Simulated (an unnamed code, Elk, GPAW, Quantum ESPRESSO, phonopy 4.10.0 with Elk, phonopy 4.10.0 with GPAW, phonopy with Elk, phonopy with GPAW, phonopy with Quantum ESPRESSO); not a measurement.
# Mg2B (Fm-3m): frozen phonons in the unit cell, part 2 of 2

Aim: the zone-centre modes of Mg2B (Fm-3m) from the forces on displaced atoms, in more than one program.

Quantum ESPRESSO 7.5; DFT LDA, plane waves, GBRV ultrasoft pseudopotentials (first level; the others are named where they enter).

So far, highest optical zone-centre mode (no LO-TO term) (cm⁻¹): step 5 (from forces to phonons, Quantum ESPRESSO LDA (own cell)) 405.

The structure was built from a prototype and need not be the compound's stable phase.

### 7. From forces to phonons, GPAW LDA

Level of this step: DFT LDA, scalar-relativistic, plane waves, GPAW PAW setups (phonopy 4.10.0 with GPAW).

phonons.py

```python
import numpy as np
import phonopy

ph = phonopy.load('phonopy_disp.yaml', produce_fc=False, is_nac=False)
f = np.load('forces.npy')
ph.forces = f - f.mean(axis=1, keepdims=True)
ph.produce_force_constants()
ph.symmetrize_force_constants()
ph.run_qpoints([[0, 0, 0]])
print('THz', np.round(ph.qpoints.frequencies[0], 3))
ph.set_irreps([0, 0, 0], degeneracy_tolerance=0.05)
ph.show_irreps()
```

On the command line:

```bash
$ python phonons.py
```

What it wrote:

```text
THz [-0.     0.     0.     9.182  9.182  9.182 12.104 12.104 12.104]

-------------------------------
  Irreducible representations
-------------------------------
q-point: [0. 0. 0.]
Point group: m-3m
Point group at q-point: m-3m

Original rotation matrices:

     1         2         3         4         5         6
 --------  --------  --------  --------  --------  --------
  1  0  0  -1  0  0   1  1  1  -1 -1 -1   0  1  0   0 -1  0
  0  1  0   0 -1  0   0  0 -1   0  0  1   1  0  0  -1  0  0
  0  0  1   0  0 -1  -1  0  0   1  0  0  -1 -1 -1   1  1  1

     7         8         9        10        11        12
 --------  --------  --------  --------  --------  --------
  0  0 -1   0  0  1  -1 -1 -1   1  1  1   0 -1  0   0  1  0
  1  1  1  -1 -1 -1   0  0  1   0  0 -1  -1  0  0   1  0  0
  0 -1  0   0  1  0   0  1  0   0 -1  0   0  0 -1   0  0  1

    13        14        15        16        17        18
 --------  --------  --------  --------  --------  --------
  0  0  1   0  0 -1  -1  0  0   1  0  0   0  0  1   0  0 -1
 -1 -1 -1   1  1  1   0 -1  0   0  1  0   1  0  0  -1  0  0
  1  0  0  -1  0  0   1  1  1  -1 -1 -1   0  1  0   0 -1  0

    19        20        21        22        23        24
 --------  --------  --------  --------  --------  --------
 -1  0  0   1  0  0  -1 -1 -1   1  1  1   0 -1  0   0  1  0
  1  1  1  -1 -1 -1   0  1  0   0 -1  0   0  0 -1   0  0  1
  0  0 -1   0  0  1   1  0  0  -1  0  0   1  1  1  -1 -1 -1

    25        26        27        28        29        30
 --------  --------  --------  --------  --------  --------
  0  1  0   0 -1  0   0  0 -1   0  0  1   1  0  0  -1  0  0
 -1 -1 -1   1  1  1   0 -1  0   0  1  0   0  0  1   0  0 -1
  0  0  1   0  0 -1  -1  0  0   1  0  0  -1 -1 -1   1  1  1

    31        32        33        34        35        36
 --------  --------  --------  --------  --------  --------
  1  1  1  -1 -1 -1   0  1  0   0 -1  0   0  0 -1   0  0  1
[...]
37        38        39        40        41        42
 --------  --------  --------  --------  --------  --------
[...]
43        44        45        46        47        48
 --------  --------  --------  --------  --------  --------
[...]
Transformation matrix:

 0.000  0.500  0.500
 0.500  0.000  0.500
 0.500  0.500  0.000

Rotation matrices after transformation matrix:

     E         i        C4        S4       C4^2       sgh
 --------  --------  --------  --------  --------  --------
[...]
C4        S4       C4^2       sgh       C2        sgd
 --------  --------  --------  --------  --------  --------
[...]
C4^2       sgh       C2        sgd       C3        S6
 --------  --------  --------  --------  --------  --------
[...]
C2        sgd       C3        S6        C4        S4
 --------  --------  --------  --------  --------  --------
[...]
C3        S6        C2        sgd       C3        S6
 --------  --------  --------  --------  --------  --------
[...]
C4        S4        C3        S6        C4        S4
 --------  --------  --------  --------  --------  --------
[...]
0  1  0   0 -1  0   0  0  1   0  0 -1   0  0  1   0  0 -1
  1  0  0  -1  0  0   1  0  0  -1  0  0   0 -1  0   0  1  0

    C3        S6        C2        sgd       C3        S6
 --------  --------  --------  --------  --------  --------
  0 -1  0   0  1  0  -1  0  0   1  0  0   0 -1  0   0  1  0
  0  0  1   0  0 -1   0  0  1   0  0 -1   0  0 -1   0  0  1
 -1  0  0   1  0  0   0  1  0   0 -1  0   1  0  0  -1  0  0

    C2        sgd       C3        S6        C4        S4
 --------  --------  --------  --------  --------  --------
 -1  0  0   1  0  0   0  1  0   0 -1  0   1  0  0  -1  0  0
  0  0 -1   0  0  1   0  0 -1   0  0  1   0  0 -1   0  0  1
  0 -1  0   0  1  0  -1  0  0   1  0  0   0  1  0   0 -1  0

Character table:

  1 (  -0.000): T1u
    ( 3,   0.0) ( 3, 180.0) ( 1,   0.0) ( 1, 180.0) ( 1, 180.0) ( 1,   0.0)
    ( 1,   0.0) ( 1, 180.0) ( 1, 180.0) ( 1,   0.0) ( 1, 180.0) ( 1,   0.0)
    ( 1, 180.0) ( 1,   0.0) ( 1, 180.0) ( 1,   0.0) ( 0,   0.0) ( 0,   0.0)
    ( 1, 180.0) ( 1,   0.0) ( 0,   0.0) ( 0,   0.0) ( 1,   0.0) ( 1, 180.0)
    ( 0,   0.0) ( 0,   0.0) ( 1, 180.0) ( 1,   0.0) ( 0,   0.0) ( 0,   0.0)
    ( 1,   0.0) ( 1, 180.0) ( 0,   0.0) ( 0,   0.0) ( 1,   0.0) ( 1, 180.0)
    ( 0,   0.0) ( 0,   0.0) ( 1, 180.0) ( 1,   0.0) ( 0,   0.0) ( 0,   0.0)
    ( 1, 180.0) ( 1,   0.0) ( 0,   0.0) ( 0,   0.0) ( 1,   0.0) ( 1, 180.0)

  4 (   9.182): T2g
    ( 3,   0.0) ( 3,   0.0) ( 1, 180.0) ( 1, 180.0) ( 1, 180.0) ( 1, 180.0)
    ( 1, 180.0) ( 1, 180.0) ( 1, 180.0) ( 1, 180.0) ( 1,   0.0) ( 1,   0.0)
    ( 1, 180.0) ( 1, 180.0) ( 1,   0.0) ( 1,   0.0) ( 0,   0.0) ( 0,   0.0)
    ( 1,   0.0) ( 1,   0.0) ( 0,   0.0) ( 0,   0.0) ( 1, 180.0) ( 1, 180.0)
    ( 0,   0.0) ( 0,   0.0) ( 1,   0.0) ( 1,   0.0) ( 0,   0.0) ( 0,   0.0)
    ( 1, 180.0) ( 1, 180.0) ( 0,   0.0) ( 0,   0.0) ( 1, 180.0) ( 1, 180.0)
    ( 0,   0.0) ( 0,   0.0) ( 1,   0.0) ( 1,   0.0) ( 0,   0.0) ( 0,   0.0)
    ( 1,   0.0) ( 1,   0.0) ( 0,   0.0) ( 0,   0.0) ( 1, 180.0) ( 1, 180.0)

  7 (  12.104): T1u
    ( 3,   0.0) ( 3, 180.0) ( 1,   0.0) ( 1, 180.0) ( 1, 180.0) ( 1,   0.0)
    ( 1,   0.0) ( 1, 180.0) ( 1, 180.0) ( 1,   0.0) ( 1, 180.0) ( 1,   0.0)
    ( 1, 180.0) ( 1,   0.0) ( 1, 180.0) ( 1,   0.0) ( 0,   0.0) ( 0,   0.0)
    ( 1, 180.0) ( 1,   0.0) ( 0,   0.0) ( 0,   0.0) ( 1,   0.0) ( 1, 180.0)
    ( 0,   0.0) ( 0,   0.0) ( 1, 180.0) ( 1,   0.0) ( 0,   0.0) ( 0,   0.0)
    ( 1,   0.0) ( 1, 180.0) ( 0,   0.0) ( 0,   0.0) ( 1,   0.0) ( 1, 180.0)
    ( 0,   0.0) ( 0,   0.0) ( 1, 180.0) ( 1,   0.0) ( 0,   0.0) ( 0,   0.0)
    ( 1, 180.0) ( 1,   0.0) ( 0,   0.0) ( 0,   0.0) ( 1,   0.0) ( 1, 180.0)
```

Worked out from the results:

| Quantity | Value |
| --- | --- |
| highest optical zone-centre mode (no LO-TO term) | 403.8 cm⁻¹ |
| lowest optical zone-centre mode | 306.3 cm⁻¹ |

No LO-TO term; unit eigenvectors of the mass-weighted matrix. Modes at Γ, with each element's share of the kinetic energy:

```csv
mode,frequency (cm⁻¹),symmetry,Mg %,B %
1,0.0,T1u,82,18
2,0.0,T1u,82,18
3,0.0,T1u,82,18
4,306.3,T2g,100,0
5,306.3,T2g,100,0
6,306.3,T2g,100,0
7,403.8,T1u,18,82
8,403.8,T1u,18,82
9,403.8,T1u,18,82
```

The highest optical mode goes from 404.9 cm⁻¹ in the first level to 403.8 cm⁻¹ in the same cell.

### 8. Side by side: Quantum ESPRESSO LDA GBRV ultrasoft 45 (own cell) and GPAW LDA 650

Modes are matched by rank at each shared wavevector, so modes of unlike symmetry can be paired where their order differs.

Numbers from this step:

```yaml
root_mean_square_difference: 0.9 cm⁻¹
largest_difference: 1.13 cm⁻¹
```

Mode numbers are those of the first run; the acoustic modes at Γ are left out. Frequencies side by side, by row:

| q (reciprocal lattice) | mode | Quantum ESPRESSO LDA GBRV ultrasoft 45 (own cell) (cm⁻¹) | GPAW LDA 650 (cm⁻¹) |
| --- | --- | --- | --- |
| 0 0 0 | 4 | 306.9 | 306.3 |
| 0 0 0 | 5 | 306.9 | 306.3 |
| 0 0 0 | 6 | 306.9 | 306.3 |
| 0 0 0 | 7 | 404.9 | 403.8 |
| 0 0 0 | 8 | 404.9 | 403.8 |
| 0 0 0 | 9 | 404.9 | 403.8 |

The largest difference on the solved modes is 1.13 cm⁻¹, 0.28 % of the first level's highest frequency.

### 9. Forces on displaced atoms, Elk LDA

An all-electron basis needs no pseudopotential; its forces carry a basis error. Each shift is made both ways, which removes forces left at rest.

This step: DFT LDA, all-electron LAPW, scalar-relativistic valence (Elk 11.2.3 (patched)).

forces.py

```python
import os
import numpy as np
from ase.io import read, write
from ase.calculators.elk import ELK, ElkProfile
from glob import glob

def calculator(label):
    return ELK(profile=ElkProfile(command='elk', sppath=os.path.abspath('species') + '/'), directory=label, tasks=[0], xctype=3, ngridk=np.array((12, 12, 12)),
               rgkmax=7.0, gmaxvr=14.0, lmaxo=8, lmaxapw=10, stype=3, swidth=0.00367, epspot=1e-8, epsengy=1e-6, maxscl=200, mixtype=3, nempty=6)

forces = []
for name in sorted(glob('POSCAR-*')):
    atoms = read(name, format='vasp')
    atoms.calc = calculator(name.replace('POSCAR', 'disp'))
    forces.append(atoms.get_forces())
    print(name, 'energy', round(atoms.get_potential_energy(), 6), 'eV  largest force', round(float(abs(forces[-1]).max()), 5), 'eV/A', flush=True)
np.save('forces.npy', np.array(forces))
```

POSCAR

```
Mg B 
 1.0000000000000000
     0.0000000000000000    2.8457112000000011    2.8457112000000020
     2.8457112000000016    0.0000000000000000    2.8457112000000016
     2.8457112000000016    2.8457112000000016    0.0000000000000000
 Mg  B  
   2   1
Direct
  0.2500000000000000  0.2500000000000001  0.2500000000000000
  0.7500000000000001  0.7500000000000000  0.7499999999999999
  0.0000000000000000  0.0000000000000000  0.0000000000000000
```

displace.py

```python
import phonopy
from phonopy.interface.calculator import read_crystal_structure, write_supercells_with_displacements

cell, info = read_crystal_structure('POSCAR', interface_mode='vasp')
ph = phonopy.Phonopy(cell, supercell_matrix=[1, 1, 1], primitive_matrix='P')
ph.generate_displacements(distance=0.03, is_plusminus=True)
write_supercells_with_displacements('vasp', ph.supercell, ph.supercells_with_displacements)
ph.save('phonopy_disp.yaml')
print(len(ph.supercells_with_displacements), 'displaced supercells of', len(ph.supercell), 'atoms')
```

On the command line:

```bash
$ python displace.py
$ OMP_NUM_THREADS=2 python forces.py
```

What it wrote:

```text
POSCAR-001 energy -11527.504865 eV  largest force 0.11827 eV/A
POSCAR-002 energy -11527.504867 eV  largest force 0.1176 eV/A
POSCAR-003 energy -11527.504962 eV  largest force 0.11335 eV/A
POSCAR-004 energy -11527.504962 eV  largest force 0.11342 eV/A
```

Worked out from the results:

```yaml
net_force_left_over_by_displaced_cell: 0, 0, 0, 0 eV/Å
```

The largest force component is 0.12 eV/Å.

### 10. From forces to phonons, Elk LDA

phonons.py is that of step 7.

On the command line:

```bash
$ python phonons.py
```

What it wrote:

```text
THz [-0.     0.     0.     9.216  9.216  9.216 12.154 12.154 12.154]

-------------------------------
  Irreducible representations
-------------------------------
q-point: [0. 0. 0.]
Point group: m-3m
Point group at q-point: m-3m

Original rotation matrices:

     1         2         3         4         5         6
 --------  --------  --------  --------  --------  --------
  1  0  0  -1  0  0   1  1  1  -1 -1 -1   0  1  0   0 -1  0
  0  1  0   0 -1  0   0  0 -1   0  0  1   1  0  0  -1  0  0
  0  0  1   0  0 -1  -1  0  0   1  0  0  -1 -1 -1   1  1  1

     7         8         9        10        11        12
 --------  --------  --------  --------  --------  --------
[...]
13        14        15        16        17        18
 --------  --------  --------  --------  --------  --------
[...]
37        38        39        40        41        42
[...]
43        44        45        46        47        48
[...]
Transformation matrix:

 0.000  0.500  0.500
 0.500  0.000  0.500
 0.500  0.500  0.000

[...]
C4        S4       C4^2       sgh       C2        sgd
[...]
C4^2       sgh       C2        sgd       C3        S6
[...]
C2        sgd       C3        S6        C4        S4
[...]
C3        S6        C2        sgd       C3        S6
[...]
C4        S4        C3        S6        C4        S4
[...]
C3        S6        C2        sgd       C3        S6
 --------  --------  --------  --------  --------  --------
[...]
C2        sgd       C3        S6        C4        S4
 --------  --------  --------  --------  --------  --------
[...]
0  0 -1   0  0  1   0  0 -1   0  0  1   0  0 -1   0  0  1
  0 -1  0   0  1  0  -1  0  0   1  0  0   0  1  0   0 -1  0

Character table:

  1 (   0.000): T1u
    ( 3,   0.0) ( 3, 180.0) ( 1,   0.0) ( 1, 180.0) ( 1, 180.0) ( 1,   0.0)
    ( 1,   0.0) ( 1, 180.0) ( 1, 180.0) ( 1,   0.0) ( 1, 180.0) ( 1,   0.0)
    ( 1, 180.0) ( 1,   0.0) ( 1, 180.0) ( 1,   0.0) ( 0,   0.0) ( 0,   0.0)
[...]
4 (   9.216): T2g
[...]
7 (  12.154): T1u
[...]
( 0,   0.0) ( 0,   0.0) ( 1, 180.0) ( 1,   0.0) ( 0,   0.0) ( 0,   0.0)
    ( 1, 180.0) ( 1,   0.0) ( 0,   0.0) ( 0,   0.0) ( 1,   0.0) ( 1, 180.0)
```

Worked out from the results:

| Property | Result |
| --- | --- |
| highest optical zone-centre mode (no LO-TO term) | 405.4 cm⁻¹ |
| lowest optical zone-centre mode | 307.4 cm⁻¹ |

No LO-TO term; unit eigenvectors of the mass-weighted matrix. The modes at Γ (shares of kinetic energy by element, %):

| mode | frequency (cm⁻¹) | symmetry | Mg % | B % |
| --- | --- | --- | --- | --- |
| 1 | 0.0 | T1u | 82 | 18 |
| 2 | 0.0 | T1u | 82 | 18 |
| 3 | 0.0 | T1u | 82 | 18 |
| 4 | 307.4 | T2g | 100 | 0 |
| 5 | 307.4 | T2g | 100 | 0 |
| 6 | 307.4 | T2g | 100 | 0 |
| 7 | 405.4 | T1u | 18 | 82 |
| 8 | 405.4 | T1u | 18 | 82 |
| 9 | 405.4 | T1u | 18 | 82 |

The highest optical mode goes from 404.9 cm⁻¹ in the first level to 405.4 cm⁻¹ in the same cell.

### 11. The two compared: Quantum ESPRESSO LDA GBRV ultrasoft 45 (own cell) and Elk LDA

Modes are paired by rank here, not by symmetry.

Numbers from this step:

| Property | Result |
| --- | --- |
| root-mean-square difference | 0.53 cm⁻¹ |
| largest difference | 0.53 cm⁻¹ |

Mode numbers are those of the first run; the acoustic modes at Γ are left out. Frequencies side by side, by row:

```
q (reciprocal lattice)  mode  Quantum ESPRESSO LDA GBRV ultrasoft 45 (own cell) (cm⁻¹)  Elk LDA (cm⁻¹)
                 0 0 0     4                                                     306.9           307.4
                 0 0 0     5                                                     306.9           307.4
                 0 0 0     6                                                     306.9           307.4
                 0 0 0     7                                                     404.9           405.4
                 0 0 0     8                                                     404.9           405.4
                 0 0 0     9                                                     404.9           405.4
```

The largest difference on the solved modes is 0.53 cm⁻¹, 0.13 % of the first level's highest frequency.

### 12. The ladder

Results are set side by side.

Optical modes at the zone centre, no LO-TO term. Levels:

```
                                            level  volume (Å³/atom)  highest (cm⁻¹)  median (cm⁻¹)  lowest optical (cm⁻¹)  imaginary modes
Quantum ESPRESSO LDA GBRV ultrasoft 45 (own cell)             15.36           404.9          355.9                  306.9                0
                                     GPAW LDA 650             15.36           403.8            355                  306.3                0
                                          Elk LDA             15.36           405.4          356.4                  307.4                0
```

The highest mode spans 403.8 to 405.4 cm⁻¹ over the rows.

### 13. What came out

```
space group after relaxation                                                       : Fm-3m
highest and lowest optical mode, Quantum ESPRESSO LDA GBRV ultrasoft 45 (own cell) : 405 and 307 cm⁻¹
highest and lowest optical mode, GPAW LDA 650                                      : 404 and 306 cm⁻¹
highest and lowest optical mode, Elk LDA                                           : 405 and 307 cm⁻¹
highest optical zone-centre mode (no LO-TO term) (first level)                     : 404.9 cm⁻¹
```

With Quantum ESPRESSO LDA the optical modes of Mg2B at the zone centre run from 307 to 405 cm⁻¹, so it is stable at Γ. In the first level's cell, Elk LDA misses Quantum ESPRESSO LDA GBRV ultrasoft 45 by 0.13 %, and GPAW LDA 650, the farthest, misses it by 0.22 % of its highest frequency (root mean square). GPAW LDA 650 and Elk LDA stand 0.35 % apart by the same measure. Elk is the one all-electron program here; Quantum ESPRESSO LDA GBRV ultrasoft 45 (own cell) comes nearest to it, within 0.13 %. Where modes are paired by rank, a crossing of modes can hide larger changes than these shares show. No row of the table has an imaginary mode at the zone centre; other wavevectors were not solved. These are harmonic frequencies at zero temperature: anharmonic shifts and linewidths and thermal expansion are left out. In a metal the frequencies hang on the k mesh and the smearing, most of all near Kohn anomalies. The runs are without spin polarisation, although the cell has an odd electron count or an open d or f shell, so a magnetic state was not tested. The unnamed code's run uses PAW files made for PBE under another functional. The structure is a hypothetical one, built on a prototype. The electrons are smeared by 0.1 eV in the forces, which acts like an electron temperature; in a metal or semimetal, modes can move by several per cent with it and with the k mesh.

[Host names and launcher messages were left out of these logs when they were recorded.]

[Logs are printed without paths, hosts, clocks, repeated set-up lines and the standing remarks that a program may print on its own settings, such as how far it seeks lower states.]

[Hosts, paths, dates, database ids (printed as entryN), source tags and the programs' standing remarks are cut or masked in the printed files.]
